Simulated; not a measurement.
# CaSiAg in the AlB2 type: lattice stability ahead of a resistivity run

The plan: relax CaSiAg in the AlB2 type, check its phonons, and, if the lattice is stable, compute its Eliashberg function and ρ(T).

Main program and level: unnamed code; DFT PBE, scalar-relativistic, plane waves, PAW; PAW set soft_1.

The structure was built from a prototype and need not be the compound's stable phase.

### 1. Set-up

Symmetry: P-6m2, No. 187, hexagonal system. The conventional cell has a = 4.458 Å, b = 4.458 Å, c = 4.680 Å, α = 90.00°, β = 90.00°, γ = 120.00°. Nearest to Ca lie 6 Ag at 3.48 Å and 6 Si at 3.48 Å. Nearest to Si lie 3 Ag at 2.57 Å and 6 Ca at 3.48 Å. Nearest to Ag lie 3 Si at 2.57 Å and 6 Ca at 3.48 Å. Farther neighbours are not listed.

### 2. Relaxing cell and atoms

Lattice constant and positions set the bands and the force constants, so the cell is relaxed first.

Input file input.yaml:

```yaml
crystal:
  lattice:
    - [4.45756, 0.0, 0.0]
    - [-2.22878, 3.86036, 0.0]
    - [0.0, 0.0, 4.68043]
  atoms:
    - { symbol: Ca, position: [0.0, 0.0, 0.0] }
    - { symbol: Si, position: [0.33333333, 0.66666667, 0.5] }
    - { symbol: Ag, position: [0.66666667, 0.33333333, 0.5] }
kpoints:
  mp_grid: { grid: [9, 9, 6] }
hamiltonian:
  xc: pbe
  pseudopotentials: { kind: paw, paw: { folder: soft_1 } }
scf:
  occupations: { method: gaussian, width: 0.1 }
output:
  forces: true
  stress: true
  eigenvalues: true
relax:
  adjacent_minimum: "off"
  f_tol: 0.005
  max_steps: 80
  cell: { stress_tol: 0.05 }
```

Command:

```bash
> dft run input.yaml --threads 4 --pin off --max-ram 12288MiB --backend cpu --events-out ev --progress --plain --runs-dir out
```

Numbers of over 12 decimals in the logs are rounded to 6 here.

The program printed:

```text
Engine: dft, aarch64-unknown-linux-gnu
Pseudopotentials: kind: paw
Pseudopotential: Ca, paw, valence charge 10, recommended cutoff 420 eV (normal), soft_1/Ca.paw
Pseudopotential: Si, paw, valence charge 4, recommended cutoff 420 eV (normal), soft_1/Si.paw
Pseudopotential: Ag, paw, valence charge 19, recommended cutoff 420 eV (normal), soft_1/Ag.paw
Functional definition: PBE
  parameter kappa = 0.804
  parameter beta = 0.066725
  exchange = pbe_x(kappa = kappa, mu = beta*pi^2/3)
  correlation = pbe_c(beta = beta)
Crystal: 3 atoms, lattice volume = 80.540 Å³
Basis set: ecut = 420 eV, 1545 PW (Γ), exchange–correlation on 60×60×64 points (8 copies of the dense FFT grid, shifted against one another)
Bands: 21, of which v1, the nominal top of the filled ones, is band 17 counted from 1 (16 counted from 0)
Symmetry: 12 space group operations
Space group: P-6m2 (ITA 187), of the structure as read, at distance tolerance 4.3e-5 Å
k-points: 48 of 486 (time reversal used)
Non-local potential: Ca, projectors of the file, l = 0: 3, l = 1: 2, l = 2: 2
Non-local potential: Si, projectors of the file, l = 0: 2, l = 1: 2, l = 2: 1
Non-local potential: Ag, projectors of the file, l = 0: 3, l = 1: 2, l = 2: 2, l = 3: 1
PAW form: soft (Blöchl's): semilocal exchange-correlation on the pseudo side does not see the compensation charge
PAW one-centre angular grid: Ca, 110 points (default); XC on 64 Gauss nodes
PAW one-centre angular grid: Si, 110 points (default); XC on 64 Gauss nodes
PAW one-centre angular grid: Ag, 590 points (default); XC on 64 Gauss nodes
Initial density: superposition of atomic densities (chi_scale 0.1, normalization cell, long waves kept (reshape's long-wave potential 0.00 eV rms))
Initial wavefunctions: pseudopotential atomic-orbital guess
Functional: x = pbe(κ = 0.804, μ = 0.219515), c = pbe(β = 0.066725)
SCF iter   1: F=—  HF=-10047.662309 eV  |F-HF|=—  |Δ(HF+E_count)|=         —  Δρ=1.42e-1  dr2=2.55e1  ethr=3.10e-3  ⟨swp⟩=7.1  Hψ=5569  notcnv=0
preconditioner: auto → Kerker (q_TF=auto, 2.351 Å⁻¹)  [metal: Δε(μ)=0.006 eV  Ē_g=4.177 eV  σ=0.100 eV  W_gap=0.04  n_scr=20 (ndim 8)  ℏωp=17.1 eV  f_vac=0.000  D(μ)=3.84/eV (n_scr^D=28)]
SCF iter   2: F=—  HF=-10044.837738 eV  |F-HF|=—  |Δ(HF+E_count)|=    2.82e0  Δρ=5.09e-2  dr2=4.05e0  ethr=3.10e-3  ⟨swp⟩=3.0  Hψ=2480  notcnv=0  defer=15
SCF iter   3: F=—  HF=-10044.175912 eV  |F-HF|=—  |Δ(HF+E_count)|=   6.62e-1  Δρ=1.88e-2  dr2=6.95e-1  ethr=3.10e-3  ⟨swp⟩=2.1  Hψ=1876  notcnv=0  defer=18
SCF iter   4: F=—  HF=-10044.004336 eV  |F-HF|=—  |Δ(HF+E_count)|=   1.72e-1  Δρ=3.05e-3  dr2=2.06e-2  ethr=2.11e-3  ⟨swp⟩=2.9  Hψ=1833  notcnv=0  defer=18
SCF iter   5: F=—  HF=-10043.999772 eV  |F-HF|=—  |Δ(HF+E_count)|=   4.56e-3  Δρ=1.14e-3  dr2=1.44e-3  ethr=6.23e-5  ⟨swp⟩=2.0  Hψ=1472  notcnv=0  defer=18
SCF iter   6: F=—  HF=-10043.999780 eV  |F-HF|=—  |Δ(HF+E_count)|=   8.07e-6  Δρ=4.11e-4  dr2=1.83e-4  ethr=4.36e-6  ⟨swp⟩=2.6  Hψ=1707  notcnv=0  defer=18
SCF iter   7: F=—  HF=-10043.999802 eV  |F-HF|=—  |Δ(HF+E_count)|=   2.22e-5  Δρ=1.34e-4  dr2=2.62e-5  ethr=5.56e-7  ⟨swp⟩=2.3  Hψ=1262  notcnv=0  defer=18
SCF iter   8: F=—  HF=-10043.999780 eV  |F-HF|=—  |Δ(HF+E_count)|=   2.24e-5  Δρ=2.52e-5  dr2=6.59e-7  ethr=7.93e-8  ⟨swp⟩=2.1  Hψ=1315  notcnv=0  defer=18
SCF iter   9: F=—  HF=-10043.999780 eV  |F-HF|=—  |Δ(HF+E_count)|=   3.84e-7  Δρ=8.45e-6  dr2=1.11e-7  ethr=3.03e-10  ⟨swp⟩=9.3  Hψ=5691  notcnv=0
SCF iter  10: F=-10043.999780 eV  HF=-10043.999780 eV  |F-HF|=1.40e-8  |Δ(HF+E_count)|=   5.09e-9  Δρ=3.49e-6  dr2=1.94e-8  ethr=3.03e-10  ⟨swp⟩=4.0  Hψ=3116  notcnv=0
SCF 1 converged in 10 iterations: F = -10043.999780 eV  dr2 = 1.94e-8
  greatest PAW one-centre occupation: 1.002 electrons in one spin orbital (limit 2), on the Ag atom at site 2 (counted from 0), in its partial waves of l = 0
relax step   1: F+E_penalty+E_count = -10043.99978000 eV  Δ(F+E_penalty+E_count) = +0.000e0 eV  max|allowed force component| = 7.710e-17 eV/Å  Δτ_max = 0.0000 Å  P = -6.106 GPa  Ω = 80.540 Å³  (10 SCF iters, dr2 threshold 1.00e-7 eV, accepted)
Crystal: 3 atoms, lattice volume = 72.813 Å³
Basis set: ecut = 420 eV, 1461 PW (Γ), exchange–correlation on 60×60×64 points (8 copies of the dense FFT grid, shifted against one another)
Initial density: handed on by an earlier stage of this run
Initial wavefunctions: those handed on with the density
iter 1 solved again at ethr=6.82e-4 eV; its pass at ethr=3.10e-3 eV (dr2=2.25e-1 eV) is discarded
SCF iter   1: F=—  HF=-10044.290097 eV  |F-HF|=—  |Δ(HF+E_count)|=         —  Δρ=1.34e-2  dr2=2.31e-1  ethr=6.82e-4  ⟨swp⟩=1.0  Hψ=5875  notcnv=0
preconditioner: auto → Kerker (q_TF=auto, 2.391 Å⁻¹)  [metal: Δε(μ)=0.021 eV  Ē_g=6.718 eV  σ=0.100 eV  W_gap=0.12  n_scr=20 (ndim 8)  ℏωp=17.9 eV  f_vac=0.000  D(μ)=1.41/eV (n_scr^D=8)]
SCF iter   2: F=—  HF=-10044.240313 eV  |F-HF|=—  |Δ(HF+E_count)|=   4.98e-2  Δρ=4.53e-3  dr2=2.06e-2  ethr=6.82e-4  ⟨swp⟩=2.0  Hψ=1582  notcnv=0
SCF iter   3: F=—  HF=-10044.235311 eV  |F-HF|=—  |Δ(HF+E_count)|=   5.00e-3  Δρ=2.38e-3  dr2=7.82e-3  ethr=6.26e-5  ⟨swp⟩=1.0  Hψ=1392  notcnv=0
SCF iter   4: F=—  HF=-10044.232803 eV  |F-HF|=—  |Δ(HF+E_count)|=   2.51e-3  Δρ=5.54e-4  dr2=3.21e-4  ethr=2.37e-5  ⟨swp⟩=2.3  Hψ=1525  notcnv=0
SCF iter   5: F=—  HF=-10044.232731 eV  |F-HF|=—  |Δ(HF+E_count)|=   7.18e-5  Δρ=1.55e-4  dr2=2.32e-5  ethr=9.74e-7  ⟨swp⟩=2.7  Hψ=1640  notcnv=0
SCF iter   6: F=—  HF=-10044.232729 eV  |F-HF|=—  |Δ(HF+E_count)|=   1.87e-6  Δρ=3.33e-5  dr2=1.20e-6  ethr=7.03e-8  ⟨swp⟩=2.2  Hψ=1281  notcnv=0  defer=3
SCF iter   7: F=-10044.232729 eV  HF=-10044.232729 eV  |F-HF|=6.26e-8  |Δ(HF+E_count)|=   2.47e-7  Δρ=1.31e-5  dr2=2.51e-7  ethr=9.09e-10  ⟨swp⟩=7.4  Hψ=4529  notcnv=0
SCF 2 converged in 7 iterations: F = -10044.232729 eV  dr2 = 2.51e-7
relax step   2: F+E_penalty+E_count = -10044.23272923 eV  Δ(F+E_penalty+E_count) = -2.329e-1 eV  max|allowed force component| = 2.421e-16 eV/Å  Δτ_max = 0.0000 Å  P = -2.599 GPa  Ω = 72.813 Å³  energy of the carried Pulay correction = +1.110e-3 eV  (7 SCF iters, dr2 threshold 3.00e-7 eV, accepted)
Crystal: 3 atoms, lattice volume = 68.063 Å³
Basis set: ecut = 420 eV, 1305 PW (Γ), exchange–correlation on 60×60×64 points (8 copies of the dense FFT grid, shifted against one another)
iter 1 solved again at ethr=2.74e-4 eV; its pass at ethr=3.10e-3 eV (dr2=9.03e-2 eV) is discarded
SCF iter   1: F=—  HF=-10044.323192 eV  |F-HF|=—  |Δ(HF+E_count)|=         —  Δρ=8.40e-3  dr2=9.11e-2  ethr=2.74e-4  ⟨swp⟩=1.0  Hψ=5892  notcnv=0
preconditioner: auto → Kerker (q_TF=auto, 2.418 Å⁻¹)  [metal: Δε(μ)=0.019 eV  Ē_g=7.125 eV  σ=0.100 eV  W_gap=0.10  n_scr=20 (ndim 8)  ℏωp=18.6 eV  f_vac=0.000  D(μ)=1.41/eV (n_scr^D=8)]
SCF iter   2: F=—  HF=-10044.303552 eV  |F-HF|=—  |Δ(HF+E_count)|=   1.96e-2  Δρ=3.18e-3  dr2=1.14e-2  ethr=2.74e-4  ⟨swp⟩=2.0  Hψ=1565  notcnv=0
SCF iter   3: F=—  HF=-10044.300817 eV  |F-HF|=—  |Δ(HF+E_count)|=   2.73e-3  Δρ=1.68e-3  dr2=4.10e-3  ethr=3.47e-5  ⟨swp⟩=1.4  Hψ=1170  notcnv=0
SCF iter   4: F=—  HF=-10044.299527 eV  |F-HF|=—  |Δ(HF+E_count)|=   1.29e-3  Δρ=4.30e-4  dr2=1.61e-4  ethr=1.24e-5  ⟨swp⟩=2.1  Hψ=1404  notcnv=0
SCF iter   5: F=—  HF=-10044.299477 eV  |F-HF|=—  |Δ(HF+E_count)|=   5.06e-5  Δρ=1.17e-4  dr2=1.12e-5  ethr=4.88e-7  ⟨swp⟩=2.3  Hψ=1863  notcnv=0
SCF iter   6: F=—  HF=-10044.299478 eV  |F-HF|=—  |Δ(HF+E_count)|=   1.10e-6  Δρ=2.42e-5  dr2=5.93e-7  ethr=3.39e-8  ⟨swp⟩=2.3  Hψ=1281  notcnv=0
SCF iter   7: F=-10044.299478 eV  HF=-10044.299478 eV  |F-HF|=2.34e-8  |Δ(HF+E_count)|=   4.83e-8  Δρ=9.04e-6  dr2=9.21e-8  ethr=9.09e-10  ⟨swp⟩=6.5  Hψ=4452  notcnv=0
SCF 3 converged in 7 iterations: F = -10044.299478 eV  dr2 = 9.21e-8
relax step   3: F+E_penalty+E_count = -10044.29947770 eV  Δ(F+E_penalty+E_count) = -6.675e-2 eV  max|allowed force component| = 1.342e-16 eV/Å  Δτ_max = 0.0000 Å  P = +0.291 GPa  Ω = 68.063 Å³  energy of the carried Pulay correction = +1.805e-3 eV  (7 SCF iters, dr2 threshold 3.00e-7 eV, accepted)
[... from here on, the SCF cycles and remarks between the steps are left out ...]
relax step   4: F+E_penalty+E_count = -10044.32827857 eV  Δ(F+E_penalty+E_count) = -2.880e-2 eV  max|allowed force component| = 1.974e-16 eV/Å  Δτ_max = 0.0000 Å  P = +0.577 GPa  Ω = 66.748 Å³  energy of the carried Pulay correction = +1.950e-3 eV  (6 SCF iters, dr2 threshold 3.00e-7 eV, accepted)
relax step   5: F+E_penalty+E_count = -10044.35829755 eV  Δ(F+E_penalty+E_count) = -3.002e-2 eV  max|allowed force component| = 8.018e-17 eV/Å  Δτ_max = 0.0000 Å  P = +0.169 GPa  Ω = 65.479 Å³  energy of the carried Pulay correction = +2.047e-3 eV  (6 SCF iters, dr2 threshold 3.00e-7 eV, accepted)
relax step   6: F+E_penalty+E_count = -10044.37133444 eV  Δ(F+E_penalty+E_count) = -1.304e-2 eV  max|allowed force component| = 2.005e-16 eV/Å  Δτ_max = 0.0000 Å  P = +0.197 GPa  Ω = 64.092 Å³  energy of the carried Pulay correction = +2.197e-3 eV  (6 SCF iters, dr2 threshold 3.00e-7 eV, accepted)
relax step   7: F+E_penalty+E_count = -10044.38024332 eV  Δ(F+E_penalty+E_count) = -8.909e-3 eV  max|allowed force component| = 2.776e-16 eV/Å  Δτ_max = 0.0000 Å  P = -0.070 GPa  Ω = 62.325 Å³  energy of the carried Pulay correction = +2.401e-3 eV  (6 SCF iters, dr2 threshold 3.00e-7 eV, accepted)
relax step   8: F+E_penalty+E_count = -10044.38187618 eV  Δ(F+E_penalty+E_count) = -1.633e-3 eV  max|allowed force component| = 5.243e-17 eV/Å  Δτ_max = 0.0000 Å  P = -0.022 GPa  Ω = 63.279 Å³  energy of the carried Pulay correction = +2.282e-3 eV  (6 SCF iters, dr2 threshold 3.00e-7 eV, accepted)
relax step   9: F+E_penalty+E_count = -10044.38312346 eV  Δ(F+E_penalty+E_count) = -1.247e-3 eV  max|allowed force component| = 1.234e-16 eV/Å  Δτ_max = 0.0000 Å  P = -0.017 GPa  Ω = 62.889 Å³  energy of the carried Pulay correction = +2.333e-3 eV  (5 SCF iters, dr2 threshold 3.00e-7 eV, accepted)
relax step  10: F+E_penalty+E_count = -10044.38215769 eV  Δ(F+E_penalty+E_count) = +9.658e-4 eV  max|allowed force component| = 1.357e-16 eV/Å  Δτ_max = 0.0000 Å  P = -0.026 GPa  Ω = 62.889 Å³  stress off target by 5.43e-2 GPa  SCF on the basis re-selected at this cell (its energy is not comparable with the rows above)  (7 SCF iters)
relax step  11: F+E_penalty+E_count = -10044.38218276 eV  Δ(F+E_penalty+E_count) = -2.507e-5 eV  max|allowed force component| = 1.049e-16 eV/Å  Δτ_max = 0.0000 Å  P = +0.041 GPa  Ω = 62.779 Å³  energy of the carried Pulay correction = +1.628e-5 eV  (6 SCF iters, dr2 threshold 7.37e-9 eV, accepted)
iter 1 solved again at ethr=9.85e-7 eV; its pass at ethr=3.10e-3 eV (dr2=3.25e-4 eV) is discarded
SCF iter   1: F=—  HF=-10044.382161 eV  |F-HF|=—  |Δ(HF+E_count)|=         —  Δρ=3.54e-6  dr2=3.54e-9  ethr=9.85e-7  ⟨swp⟩=2.8  Hψ=7820  notcnv=0
eigensolver tolerance schedule: the retry pair's looser diagonalisation over-reported the residual by 91905.86 of it (diagonalisation noise at an unbounded share of the residual, at the tolerance the schedule requests for it); recorded, not acted on — ethr = c·dr2/N_el stays at c = 1.0e-1
preconditioner: auto → Kerker (q_TF=auto, 2.451 Å⁻¹)  [metal: Δε(μ)=0.028 eV  Ē_g=11.801 eV  σ=0.100 eV  W_gap=0.16  n_scr=20 (ndim 8)  ℏωp=22.5 eV  f_vac=0.000  D(μ)=1.07/eV (n_scr^D=6)]
SCF iter   2: F=—  HF=-10044.382168 eV  |F-HF|=—  |Δ(HF+E_count)|=   6.35e-6  Δρ=1.52e-6  dr2=9.16e-10  ethr=1.07e-11  ⟨swp⟩=3.5  Hψ=2497  notcnv=0
SCF iter   3: F=—  HF=-10044.382168 eV  |F-HF|=—  |Δ(HF+E_count)|=  2.15e-10  Δρ=8.75e-7  dr2=2.12e-10  ethr=2.77e-12  ⟨swp⟩=2.0  Hψ=1156  notcnv=0
SCF iter   4: F=-10044.382168 eV  HF=-10044.382168 eV  |F-HF|=3.64e-12  |Δ(HF+E_count)|=  2.44e-10  Δρ=1.46e-7  dr2=1.70e-11  ethr=1.00e-12  ⟨swp⟩=4.4  Hψ=4709  notcnv=0
SCF 12 converged in 4 iterations: F = -10044.382168 eV  dr2 = 1.70e-11
relax step  12: F+E_penalty+E_count = -10044.38216766 eV  Δ(F+E_penalty+E_count) = +1.510e-5 eV  max|allowed force component| = 1.357e-16 eV/Å  Δτ_max = 0.0000 Å  P = +0.041 GPa  Ω = 62.779 Å³  stress off target by 4.85e-2 GPa  SCF on the basis re-selected at this cell (its energy is not comparable with the rows above)  (4 SCF iters)
basis re-selected at this cell: Δ(F+E_penalty+E_count) = +1.510e-5 eV, ΔP = +0.000 GPa vs the last step (what re-selecting the basis moved, of the pressure what is left beyond the Pulay correction that the steps carried, after the strain that the cell walked since its last selection, with what the two solves' SCF thresholds leave and, on support functions, any second-order correction that the steps lacked; it is no m [...]
SCF converged after 4 iterations
Free energy (F): -10044.382168 eV
Harris-Foulkes:  -10044.382168 eV  (|F-HF|=3.64e-12)
Internal energy: -10044.376797 eV  (E = F + TS)
E sigma→0 (E₀):  -10044.379482 eV
Entropy (-TS):   -0.005371 eV (-1.790 meV/atom)
Fermi energy:    10.581644 eV
--- Per-component energies (eV) ---
  E_band       = -465.146981
  E_kinetic    = 761.218639
  E_local      = -3813.619426  (includes V_loc(G=0)·N_el)
  E_nonlocal   = 142.867910
  E_hartree    = 1712.317053
  E_xc         = -343.998193
  E_vxc        = -408.673472  (∫ρ·V_xc dr)
  E_paw        = -5330.583053  (= ΣΔE_a)
  E_vpaw       = -571.575036  (= ΣTr[D̂ρ^β])
  E_aug_tail   = 0.000401  (compensation charges beyond the density's cutoff)
  E_ewald      = -3172.580128
  E_smearing   = -0.005371  (= −TS)
  E_closure    = 0.000000  (closes the sum)
  Σ components = -10044.382168   (vs F -10044.382168, Δ=0.00e0)
--- Forces (eV/Å), atoms counted from 1 ---
  atom   1  Ca     0.00000000    -0.00000000     0.00000000
  atom   2  Si     0.00000000    -0.00000000     0.00000000
  atom   3  Ag     0.00000000     0.00000000     0.00000000
  max |Σ_I F_I| component: 7.40e-17 eV/Å
--- Stress (GPa, compression-positive) ---
        0.048479       0.000000       0.000000
        0.000000       0.048479       0.000000
        0.000000       0.000000       0.027508
  P = ⅓ Tr σ = 0.0415 GPa (0.415 kbar)
--- Band table (eV; the first three rows and the last of 48) ---
  k-point 0: bands = [... 13 lower, 5.7474, 9.9860, 9.9860, 10.8825, 12.6578, 12.6714, 14.0651, 14.0651]
  k-point 1: bands = [... 13 lower, 5.6456, 10.3152, 10.3152, 10.5083, 11.3711, 13.2189, 13.2189, 13.5878]
  k-point 2: bands = [... 13 lower, 5.8147, 8.2175, 11.1732, 11.1732, 12.4024, 12.5023, 12.5023, 14.6113]
  k-point 47: bands = [... 13 lower, 6.2380, 7.9243, 8.6291, 8.8126, 10.6317, 13.7925, 14.3744, 14.9094]
--- Relaxed structure (10 steps of the walk, 10 accepted, 2 SCFs on fresh bases) ---
  F+E_penalty+E_count = -10044.38216766 eV   max|allowed force component| = 1.357e-16 eV/Å   (the final SCF, on the basis selected at the relaxed cell)
  cell:  # Å, volume = 62.7788 Å³
    - [4.561044, 0, 0.0]
    - [-2.280522, 3.949980, 0.0]
    - [0.0, 0.0, 3.484605]
  atoms:
    - { symbol: Ca, position: [0, 0, 0.0] }
    - { symbol: Si, position: [0.333333, 0.666667, 0.5] }
    - { symbol: Ag, position: [0.666667, 0.333333, 0.5] }
```

Wall time 22 s (4 threads of Arm Neoverse V2, shared host); peak memory 0.41 GiB; 81 s of CPU time.

The steps of the relaxation:

```csv
step,energy less that of the first step (eV),largest force component (eV/Å),pressure (GPa),volume (Å³)
1,0.0000,0.0000,-6.11,80.54
2,-0.2329,0.0000,-2.60,72.81
3,-0.2997,0.0000,0.29,68.06
4,-0.3285,0.0000,0.58,66.75
5,-0.3585,0.0000,0.17,65.48
6,-0.3716,0.0000,0.20,64.09
7,-0.3805,0.0000,-0.07,62.33
8,-0.3821,0.0000,-0.02,63.28
9,-0.3833,0.0000,-0.02,62.89
10*,-0.3824,0.0000,-0.03,62.89
11,-0.3824,0.0000,0.04,62.78
12*,-0.3824,0.0000,0.04,62.78
```

Relaxation steps marked * repeat the geometry before them on a plane-wave basis chosen anew for their cell, so energy and pressure can jump there.

The run keeps the 12 symmetry operations that it works with, so distortions that break them were not tested.

```csv
cell as run,before,after,change
a (Å),4.458,4.561,+2.3 %
b (Å),4.458,4.561,+2.3 %
c (Å),4.680,3.485,-25.5 %
volume (Å³/atom),26.85,20.93,-22.1 %
```

Final coordinates:

```xyz
3
Lattice="4.5610 0.0000 0.0000 -2.2805 3.9500 0.0000 0.0000 0.0000 3.4846" Properties=species:S:1:pos:R:3 pbc="T T T"
Ca    0.0000    0.0000    0.0000
Si    0.0000    2.6333    1.7423
Ag    2.2805    1.3167    1.7423
```

This step gave:

- pressure: 0.04149 GPa
- volume per atom: 20.93 Å³/atom
- metallic on mesh: yes
- gap on the k-mesh: 0 eV

The largest force is now zero by symmetry and the largest stress component 0.048 GPa.

### 3. Relaxation

The cell moved far, so the relaxation is started again from the new cell to confirm it.

input.yaml, the sections that differ from step 2:

```yaml
crystal:
  lattice:
    - [4.5610440456, 0.0, 0.0]
    - [-2.2805220228, 3.9499800113, 0.0]
    - [0.0, 0.0, 3.4846054592]
  atoms:
    - { symbol: Ca, position: [0.0, 0.0, 0.0] }
    - { symbol: Si, position: [0.3333333333, 0.6666666667, 0.5] }
    - { symbol: Ag, position: [0.6666666667, 0.3333333333, 0.5] }
kpoints:
  mp_grid: { grid: [9, 9, 8] }
# hamiltonian, scf, output, relax: as in step 2
```

The program printed:

```text
[the first part of the log is left out]
  E_vxc        = -408.535376  (∫ρ·V_xc dr)
  E_paw        = -5330.652028  (= ΣΔE_a)
  E_vpaw       = -571.734363  (= ΣTr[D̂ρ^β])
  E_aug_tail   = 0.000402  (compensation charges beyond the density's cutoff)
  E_ewald      = -3151.956727
  E_smearing   = -0.003269  (= −TS)
  E_closure    = -0.000000  (closes the sum)
  Σ components = -10044.415115   (vs F -10044.415115, Δ=0.00e0)
[...]
--- Stress (GPa, compression-positive) ---
       -0.008292       0.000000       0.000000
        0.000000      -0.008292      -0.000000
        0.000000      -0.000000      -0.008042
  P = ⅓ Tr σ = -0.0082 GPa (-0.082 kbar)
--- Band table (eV; the first three rows and the last of 60) ---
[...]
--- Relaxed structure (4 steps of the walk, 4 accepted, 1 SCFs on fresh bases) ---
[...]
cell:  # Å, volume = 64.0313 Å³
    - [4.510290, 0, -2.6929170456887717e-18]
    - [-2.255145, 3.906026, 1.3464585228443854e-18]
    - [-2.057369616413998e-18, 0, 3.634568]
  atoms:
    - { symbol: Ca, position: [0, 0, 0] }
    - { symbol: Si, position: [0.333333, 0.666667, 0.5] }
    - { symbol: Ag, position: [0.666667, 0.333333, 0.5] }
```

The job ended after 9.1 s (4 threads; peak memory 0.39 GiB; 34 s of CPU time).

The steps of the relaxation:

```csv
step,energy less that of the first step (eV),largest force component (eV/Å),pressure (GPa),volume (Å³)
1,0.0000,0.0000,0.16,62.78
2,-0.0226,0.0000,-0.07,63.95
3,-0.0230,0.0000,0.05,63.97
4,-0.0230,0.0000,-0.01,64.03
5,-0.0231,0.0000,-0.01,64.03
```

The log counts 1 steps on a newly chosen plane-wave basis, not all of them marked here; energy and pressure can jump at such steps.

```csv
"conventional cell, symmetrised",before,after,change
a (Å),4.561,4.510,-1.1 %
b (Å),4.561,4.510,-1.1 %
c (Å),3.485,3.635,+4.3 %
volume (Å³/atom),20.93,21.34,+2.0 %
```

Final coordinates:

```xyz
3
Lattice="4.5103 0.0000 0.0000 -2.2551 3.9060 0.0000 0.0000 0.0000 3.6346" Properties=species:S:1:pos:R:3 pbc="T T T"
Ca    0.0000    0.0000    0.0000
Si    0.0000    2.6040    1.8173
Ag    2.2551    1.3020    1.8173
```

This step gave:

* pressure: -0.008209 GPa
* volume per atom: 21.34 Å³/atom

The largest force is now zero by symmetry and the largest stress component 0.0083 GPa.

(Part 1 of 2 ends here.)

[Logs are printed without paths, hosts, clocks, repeated set-up lines and the standing remarks that a program may print on its own settings, such as how far it seeks lower states.]

[Hosts, paths, dates, database ids (printed as entryN), source tags and the programs' standing remarks are cut or masked in the printed files.]
